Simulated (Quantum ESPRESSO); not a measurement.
# Band extrema and thermoelectric coefficients of MgI2 (invented, fluorite type), part 3 of 5

How do electrons and holes move in MgI2 (invented, fluorite type)? Find the band edges, their curvature and the transport coefficients against doping.

Quantum ESPRESSO 7.5; DFT PBE, scalar-relativistic, plane waves, GBRV ultrasoft pseudopotentials.

So far, gap on the ground-state mesh (eV): step 2 (a first look on a coarse mesh) 0.349; step 3 (relaxing the structure) 0.588. The relaxed cell has a = 7.528 Å (conventional setting).

### 4. Ground state

The self-consistent density of the unstrained cell, on which its band runs build.

scf.in

```
&control
   calculation = 'scf'
   prefix = 'x'
   outdir = './tmp'
   pseudo_dir = './pseudo'
   tprnfor = .true.
   tstress = .true.
/
&system
   ibrav = 0
   nat = 3
   ntyp = 2
   ecutwfc = 45.0
   ecutrho = 270.0
   occupations = 'fixed'
   nbnd = 14
/
&electrons
   conv_thr = 1.0d-12
   mixing_beta = 0.7
   electron_maxstep = 100
/
ATOMIC_SPECIES
 Mg     24.3050  Mg.upf
 I     126.9045  I.upf
CELL_PARAMETERS angstrom
     0.000000000    3.763821649    3.763821649
     3.763821649    0.000000000    3.763821649
     3.763821649    3.763821649    0.000000000
ATOMIC_POSITIONS crystal
 Mg     0.000000000   0.000000000   0.000000000
 I      0.250000000   0.250000000   0.250000000
 I      0.750000000   0.750000000   0.750000000
K_POINTS automatic
 8 8 8 0 0 0
```

The run is started by

```console
> OMP_NUM_THREADS=1 mpirun -n 4 pw.x -nk 4 -in scf.in > scf.out
```

The log of the run:

```text
[banner, memory and clock lines left out]
Program PWSCF v.7.5

     Message from routine setup:
     using ibrav=0 with symmetry is DISCOURAGED, use correct ibrav instead

     G-vector sticks info

     bravais-lattice index     =            0
     lattice parameter (alat)  =      10.0587  a.u.
     unit-cell volume          =     719.6374 (a.u.)^3
     number of atoms/cell      =            3
     number of atomic types    =            2
     number of electrons       =        24.00
     number of Kohn-Sham states=           14
     kinetic-energy cutoff     =      45.0000  Ry
     charge density cutoff     =     270.0000  Ry
     scf convergence threshold =      1.0E-12
     mixing beta               =       0.7000
     number of iterations used =            8  plain     mixing
     Exchange-correlation= SLA  PW   PBE  PBE
                           (   1   4   3   4   0   0   0)

     celldm(1)=  10.058724  celldm(2)=   0.000000  celldm(3)=   0.000000
     celldm(4)=   0.000000  celldm(5)=   0.000000  celldm(6)=   0.000000

     crystal axes: (cart. coord. in units of alat)
               a(1) = (   0.000000   0.707107   0.707107 )
               a(2) = (   0.707107   0.000000   0.707107 )
               a(3) = (   0.707107   0.707107   0.000000 )

     reciprocal axes: (cart. coord. in units 2 pi/alat)
               b(1) = ( -0.707107  0.707107  0.707107 )
               b(2) = (  0.707107 -0.707107  0.707107 )
               b(3) = (  0.707107  0.707107 -0.707107 )

     PseudoPot. # 1 for Mg read from file:
     ./pseudo/Mg.upf
     Pseudo is Ultrasoft, Zval = 10.0
     Using radial grid of  821 points,  7 beta functions with:
                l(1) =   0
                l(2) =   0
                l(3) =   0
                l(4) =   1
                l(5) =   1
                l(6) =   2
                l(7) =   2
     Q(r) pseudized with  8 coefficients,  rinner =    1.200   1.200   1.200
                                                       1.200   1.200

     PseudoPot. # 2 for I  read from file:
     ./pseudo/I.upf
     Pseudo is Ultrasoft + core correction, Zval =  7.0
     Using radial grid of  893 points,  6 beta functions with:
                l(1) =   0
                l(2) =   0
                l(3) =   1
                l(4) =   1
                l(5) =   2
                l(6) =   2
     Q(r) pseudized with  8 coefficients,  rinner =    1.500   1.500   1.500
                                                       1.500   1.500

     atomic species   valence    mass     pseudopotential
     Mg               10.00    24.30500     Mg( 1.00)
     I                 7.00   126.90450     I ( 1.00)

     48 Sym. Ops., with inversion, found

   Cartesian axes

     site n.     atom                  positions (alat units)
         1        Mg     tau(   1) = (   0.0000000   0.0000000   0.0000000  )
         2        I      tau(   2) = (   0.3535534   0.3535534   0.3535534  )
         3        I      tau(   3) = (   1.0606602   1.0606602   1.0606602  )

     number of k points=    29
                       cart. coord. in units 2pi/alat
        k(    1) = (   0.0000000   0.0000000   0.0000000), wk =   0.0039062
        k(    2) = (   0.0883883   0.0883883  -0.0883883), wk =   0.0312500
        k(    3) = (   0.1767767   0.1767767  -0.1767767), wk =   0.0312500
        k(    4) = (   0.2651650   0.2651650  -0.2651650), wk =   0.0312500
        k(    5) = (  -0.3535534  -0.3535534   0.3535534), wk =   0.0156250
        k(    6) = (   0.1767767   0.0000000   0.0000000), wk =   0.0234375
        k(    7) = (   0.2651650   0.0883883  -0.0883883), wk =   0.0937500
        k(    8) = (   0.3535534   0.1767767  -0.1767767), wk =   0.0937500
        k(    9) = (  -0.2651650  -0.4419417   0.4419417), wk =   0.0937500
        k(   10) = (  -0.1767767  -0.3535534   0.3535534), wk =   0.0937500
        k(   11) = (  -0.0883883  -0.2651650   0.2651650), wk =   0.0937500
        k(   12) = (   0.0000000  -0.1767767   0.1767767), wk =   0.0468750
        k(   13) = (   0.3535534   0.0000000   0.0000000), wk =   0.0234375
        k(   14) = (   0.4419417   0.0883883  -0.0883883), wk =   0.0937500
        k(   15) = (  -0.1767767  -0.5303301   0.5303301), wk =   0.0937500
        k(   16) = (  -0.0883883  -0.4419417   0.4419417), wk =   0.0937500
[...]
k(   22) = (   0.3535534   0.1767767   0.0000000), wk =   0.0937500
        k(   23) = (  -0.2651650  -0.4419417   0.6187184), wk =   0.1875000
        k(   24) = (  -0.1767767  -0.3535534   0.5303301), wk =   0.0937500
        k(   25) = (  -0.1767767  -0.5303301   0.7071068), wk =   0.0937500
        k(   26) = (  -0.0883883  -0.4419417   0.6187184), wk =   0.1875000
        k(   27) = (   0.0000000  -0.3535534   0.5303301), wk =   0.0937500
        k(   28) = (  -0.7071068   0.1767767  -0.0000000), wk =   0.0468750
        k(   29) = (  -0.7071068   0.3535534   0.0000000), wk =   0.0234375

     Dense  grid:    53977 G-vectors     FFT dimensions: (  54,  54,  54)

     Smooth grid:    29363 G-vectors     FFT dimensions: (  45,  45,  45)

     Check: negative core charge=   -0.000002

     Initial potential from superposition of free atoms

     starting charge      23.6996, renormalised to      24.0000
     Starting wfcs are   13 randomized atomic wfcs +    1 random wfcs

     per-process dynamical memory:    44.7 Mb

     Self-consistent Calculation

     iteration #  1     ecut=    45.00 Ry     beta= 0.70
     Davidson diagonalization with overlap
     ethr =  1.00E-02,  avg # of iterations =  4.4

     Threshold (ethr) on eigenvalues was too large:
     Diagonalizing with lowered threshold

     Davidson diagonalization with overlap
     ethr =  5.85E-04,  avg # of iterations =  1.4

     total energy              =    -256.72502254 Ry
     estimated scf accuracy    <       0.13660667 Ry

     iteration #  2     ecut=    45.00 Ry     beta= 0.70
     Davidson diagonalization with overlap
     ethr =  5.69E-04,  avg # of iterations =  2.2

     total energy              =    -256.76061149 Ry
     estimated scf accuracy    <       0.02069561 Ry

     iteration #  3     ecut=    45.00 Ry     beta= 0.70
     Davidson diagonalization with overlap
     ethr =  8.62E-05,  avg # of iterations =  2.6

     total energy              =    -256.76383432 Ry
     estimated scf accuracy    <       0.00052565 Ry

     iteration #  4     ecut=    45.00 Ry     beta= 0.70
     Davidson diagonalization with overlap
     ethr =  2.19E-06,  avg # of iterations =  6.6

     total energy              =    -256.76388397 Ry
     estimated scf accuracy    <       0.00000850 Ry

     iteration #  5     ecut=    45.00 Ry     beta= 0.70
     Davidson diagonalization with overlap
     ethr =  3.54E-08,  avg # of iterations =  4.7

     total energy              =    -256.76389331 Ry
     estimated scf accuracy    <       0.00000043 Ry

     iteration #  6     ecut=    45.00 Ry     beta= 0.70
     Davidson diagonalization with overlap
     ethr =  1.78E-09,  avg # of iterations =  2.3

     total energy              =    -256.76389341 Ry
     estimated scf accuracy    <       0.00000005 Ry

     iteration #  7     ecut=    45.00 Ry     beta= 0.70
     Davidson diagonalization with overlap
     ethr =  1.90E-10,  avg # of iterations =  2.5

     total energy              =    -256.76389343 Ry
     estimated scf accuracy    <          9.3E-10 Ry

     iteration #  8     ecut=    45.00 Ry     beta= 0.70
     Davidson diagonalization with overlap
     ethr =  3.88E-12,  avg # of iterations =  4.7

     total energy              =    -256.76389343 Ry
     estimated scf accuracy    <          2.5E-11 Ry

     iteration #  9     ecut=    45.00 Ry     beta= 0.70
     Davidson diagonalization with overlap
     ethr =  1.06E-13,  avg # of iterations =  4.3

     total energy              =    -256.76389343 Ry
     estimated scf accuracy    <          1.6E-11 Ry

     iteration # 10     ecut=    45.00 Ry     beta= 0.70
     Davidson diagonalization with overlap
     ethr =  1.00E-13,  avg # of iterations =  2.0

     End of self-consistent calculation

          k = 0.0000 0.0000 0.0000 (  3695 PWs)   bands (ev):

   -73.1980 -39.9506 -39.9506 -39.9506  -8.8039  -7.2694   1.1712   1.1712
     1.1712   3.0020   3.0020   3.0020   4.6833   7.2338

          k = 0.0884 0.0884-0.0884 (  3677 PWs)   bands (ev):

   -73.1980 -39.9506 -39.9506 -39.9506  -8.7485  -7.3306   1.1379   1.1979
     1.1979   2.5533   2.8607   2.8607   5.2560   7.3611

          k = 0.1768 0.1768-0.1768 (  3660 PWs)   bands (ev):

   -73.1980 -39.9506 -39.9506 -39.9506  -8.5892  -7.5036   1.0156   1.2865
     1.2865   1.9754   2.5186   2.5186   6.0417   7.8972

          k = 0.2652 0.2652-0.2652 (  3681 PWs)   bands (ev):

   -73.1980 -39.9506 -39.9506 -39.9506  -8.3471  -7.7593   0.8259   1.4509
     1.4509   1.6711   2.1266   2.1266   6.5408   8.6399

          k =-0.3536-0.3536 0.3536 (  3648 PWs)   bands (ev):

   -73.1980 -39.9506 -39.9506 -39.9506  -8.0630  -8.0490   0.7321   1.5889
     1.6231   1.6231   1.8662   1.8662   6.7501   9.1831

          k = 0.1768 0.0000 0.0000 (  3675 PWs)   bands (ev):

   -73.1980 -39.9506 -39.9506 -39.9506  -8.7316  -7.3464   1.0283   1.0283
     1.5072   2.0478   3.0896   3.0896   5.2308   7.0867

          k = 0.2652 0.0884-0.0884 (  3667 PWs)   bands (ev):

   -73.1980 -39.9506 -39.9506 -39.9506  -8.6120  -7.4699   0.8658   0.9511
     1.4242   1.8318   2.9081   3.0239   5.6955   7.3596

          k = 0.3536 0.1768-0.1768 (  3676 PWs)   bands (ev):

   -73.1980 -39.9506 -39.9506 -39.9506  -8.4063  -7.6819   0.5806   0.9941
     1.1168   2.1306   2.5278   2.7436   6.1718   8.1648

          k =-0.2652-0.4419 0.4419 (  3676 PWs)   bands (ev):

   -73.1980 -39.9506 -39.9506 -39.9506  -8.1445  -7.9488   0.3585   1.0554
     1.1737   2.0462   2.3851   2.5570   6.5336   8.9384

          k =-0.1768-0.3536 0.3536 (  3688 PWs)   bands (ev):

   -73.1980 -39.9506 -39.9506 -39.9506  -8.2289  -7.8653   0.3576   1.1500
     1.4880   1.7533   2.0355   2.8731   6.5179   8.6705

          k =-0.0884-0.2652 0.2652 (  3667 PWs)   bands (ev):

   -73.1980 -39.9506 -39.9506 -39.9506  -8.4783  -7.6124   0.5551   1.3956
     1.5593   1.6950   1.9446   3.1389   6.1491   7.9497

          k = 0.0000-0.1768 0.1768 (  3681 PWs)   bands (ev):

   -73.1980 -39.9506 -39.9506 -39.9506  -8.6601  -7.4244   0.8522   1.3076
     1.4297   1.9770   2.4240   3.1738   5.6709   7.5327

          k = 0.3536 0.0000 0.0000 (  3655 PWs)   bands (ev):

   -73.1980 -39.9506 -39.9506 -39.9506  -8.5447  -7.5200   0.6811   0.7323
     0.7323   2.4037   3.2965   3.2965   5.4417   7.2559

          k = 0.4419 0.0884-0.0884 (  3659 PWs)   bands (ev):

   -73.1980 -39.9506 -39.9506 -39.9506  -8.4000  -7.6506   0.1262   0.6510
     0.6594   2.8977   3.1694   3.2580   5.5798   7.8238

          k =-0.1768-0.5303 0.5303 (  3659 PWs)   bands (ev):

   -73.1980 -39.9506 -39.9506 -39.9506  -8.2031  -7.8447  -0.1769   0.6457
     0.7485   2.7471   2.9838   3.3312   5.9557   8.6990

          k =-0.0884-0.4419 0.4419 (  3668 PWs)   bands (ev):

   -73.1980 -39.9506 -39.9506 -39.9506  -8.0725  -7.9858  -0.1919   0.7582
     1.0026   2.3055   2.5900   3.5817   6.2973   8.9729

          k = 0.0000-0.3536 0.3536 (  3669 PWs)   bands (ev):

[...]
k = 0.5303-0.0000 0.0000 (  3671 PWs)   bands (ev):

[...]
k =-0.0884-0.6187 0.6187 (  3664 PWs)   bands (ev):

[...]
k = 0.0000-0.5303 0.5303 (  3660 PWs)   bands (ev):

[...]
k =-0.7071 0.0000 0.0000 (  3692 PWs)   bands (ev):

[...]
k = 0.3536 0.1768 0.0000 (  3654 PWs)   bands (ev):

   -73.1980 -39.9506 -39.9506 -39.9506  -8.4752  -7.6001   0.4445   0.8987
[...]
k =-0.2652-0.4419 0.6187 (  3662 PWs)   bands (ev):

   -73.1980 -39.9506 -39.9506 -39.9506  -8.2712  -7.7969   0.0785   0.6175
[...]
k =-0.1768-0.3536 0.5303 (  3656 PWs)   bands (ev):

   -73.1980 -39.9506 -39.9506 -39.9506  -8.0361  -8.0290  -0.0581   0.5271
[...]
k =-0.1768-0.5303 0.7071 (  3683 PWs)   bands (ev):

   -73.1980 -39.9506 -39.9506 -39.9506  -8.2695  -7.7608  -0.2717   0.3646
     0.8322   2.7864   3.3991   3.5961   5.6365   8.3045

          k =-0.0884-0.4419 0.6187 (  3670 PWs)   bands (ev):

   -73.1980 -39.9506 -39.9506 -39.9506  -8.1089  -7.9174  -0.4280   0.2448
     1.1392   2.2811   3.5150   3.7555   5.9452   8.6203

          k = 0.0000-0.3536 0.5303 (  3665 PWs)   bands (ev):

   -73.1980 -39.9506 -39.9506 -39.9506  -8.0977  -7.9444  -0.3046   0.3281
     1.5483   1.7711   3.1934   3.7617   6.1590   8.5105

          k =-0.7071 0.1768-0.0000 (  3688 PWs)   bands (ev):

   -73.1980 -39.9506 -39.9506 -39.9506  -8.1767  -7.8237  -0.6168   0.2456
     0.7413   2.9120   3.6634   4.0228   5.5303   8.7275

          k =-0.7071 0.3536 0.0000 (  3676 PWs)   bands (ev):

   -73.1980 -39.9506 -39.9506 -39.9506  -8.0085  -8.0085  -0.5073   0.0751
     1.6908   1.6908   3.7696   3.9035   6.0048   8.2828

     highest occupied, lowest unoccupied level (ev):     4.0955    4.6833

!    total energy              =    -256.76389343 Ry
     estimated scf accuracy    <          3.3E-13 Ry

     The total energy is the sum of the following terms:
     one-electron contribution =    -118.90783017 Ry
     hartree contribution      =      62.96047859 Ry
     xc contribution           =    -113.70775170 Ry
     ewald contribution        =     -87.10879015 Ry

     convergence has been achieved in  10 iterations

     Forces acting on atoms (cartesian axes, Ry/au):

     atom    1 type  1   force =     0.00000000   -0.00000000   -0.00000000
     atom    2 type  2   force =    -0.00000000    0.00000000    0.00000000
     atom    3 type  2   force =     0.00000000   -0.00000000   -0.00000000

     Total force =     0.000000     Total SCF correction =     0.000000

     Computing stress (Cartesian axis) and pressure

          total   stress  (Ry/bohr**3)                   (kbar)     P=        0.04
   0.00000027   0.00000000   0.00000000            0.04        0.00        0.00
   0.00000000   0.00000027   0.00000000            0.00        0.04        0.00
   0.00000000   0.00000000   0.00000027            0.00        0.00        0.04

     XML data file, charge density, pseudopotentials, collected wavefunctions
```

The job ended after 16 s (4 MPI ranks of Arm Neoverse V1, shared host; peak memory 0.13 GiB).

At this level the gap is 0.59 eV on the k-mesh of the self-consistent run, which can miss the band edges.

[end of part 3 of 5]

[Launcher and loader lines and one remark on files are left out of these logs.]

[Logs are printed without paths, hosts, clocks, repeated set-up lines and the standing remarks that a program may print on its own settings, such as how far it seeks lower states.]

[Hosts, paths, dates, database ids (printed as entryN), source tags and the programs' standing remarks are cut or masked in the printed files.]
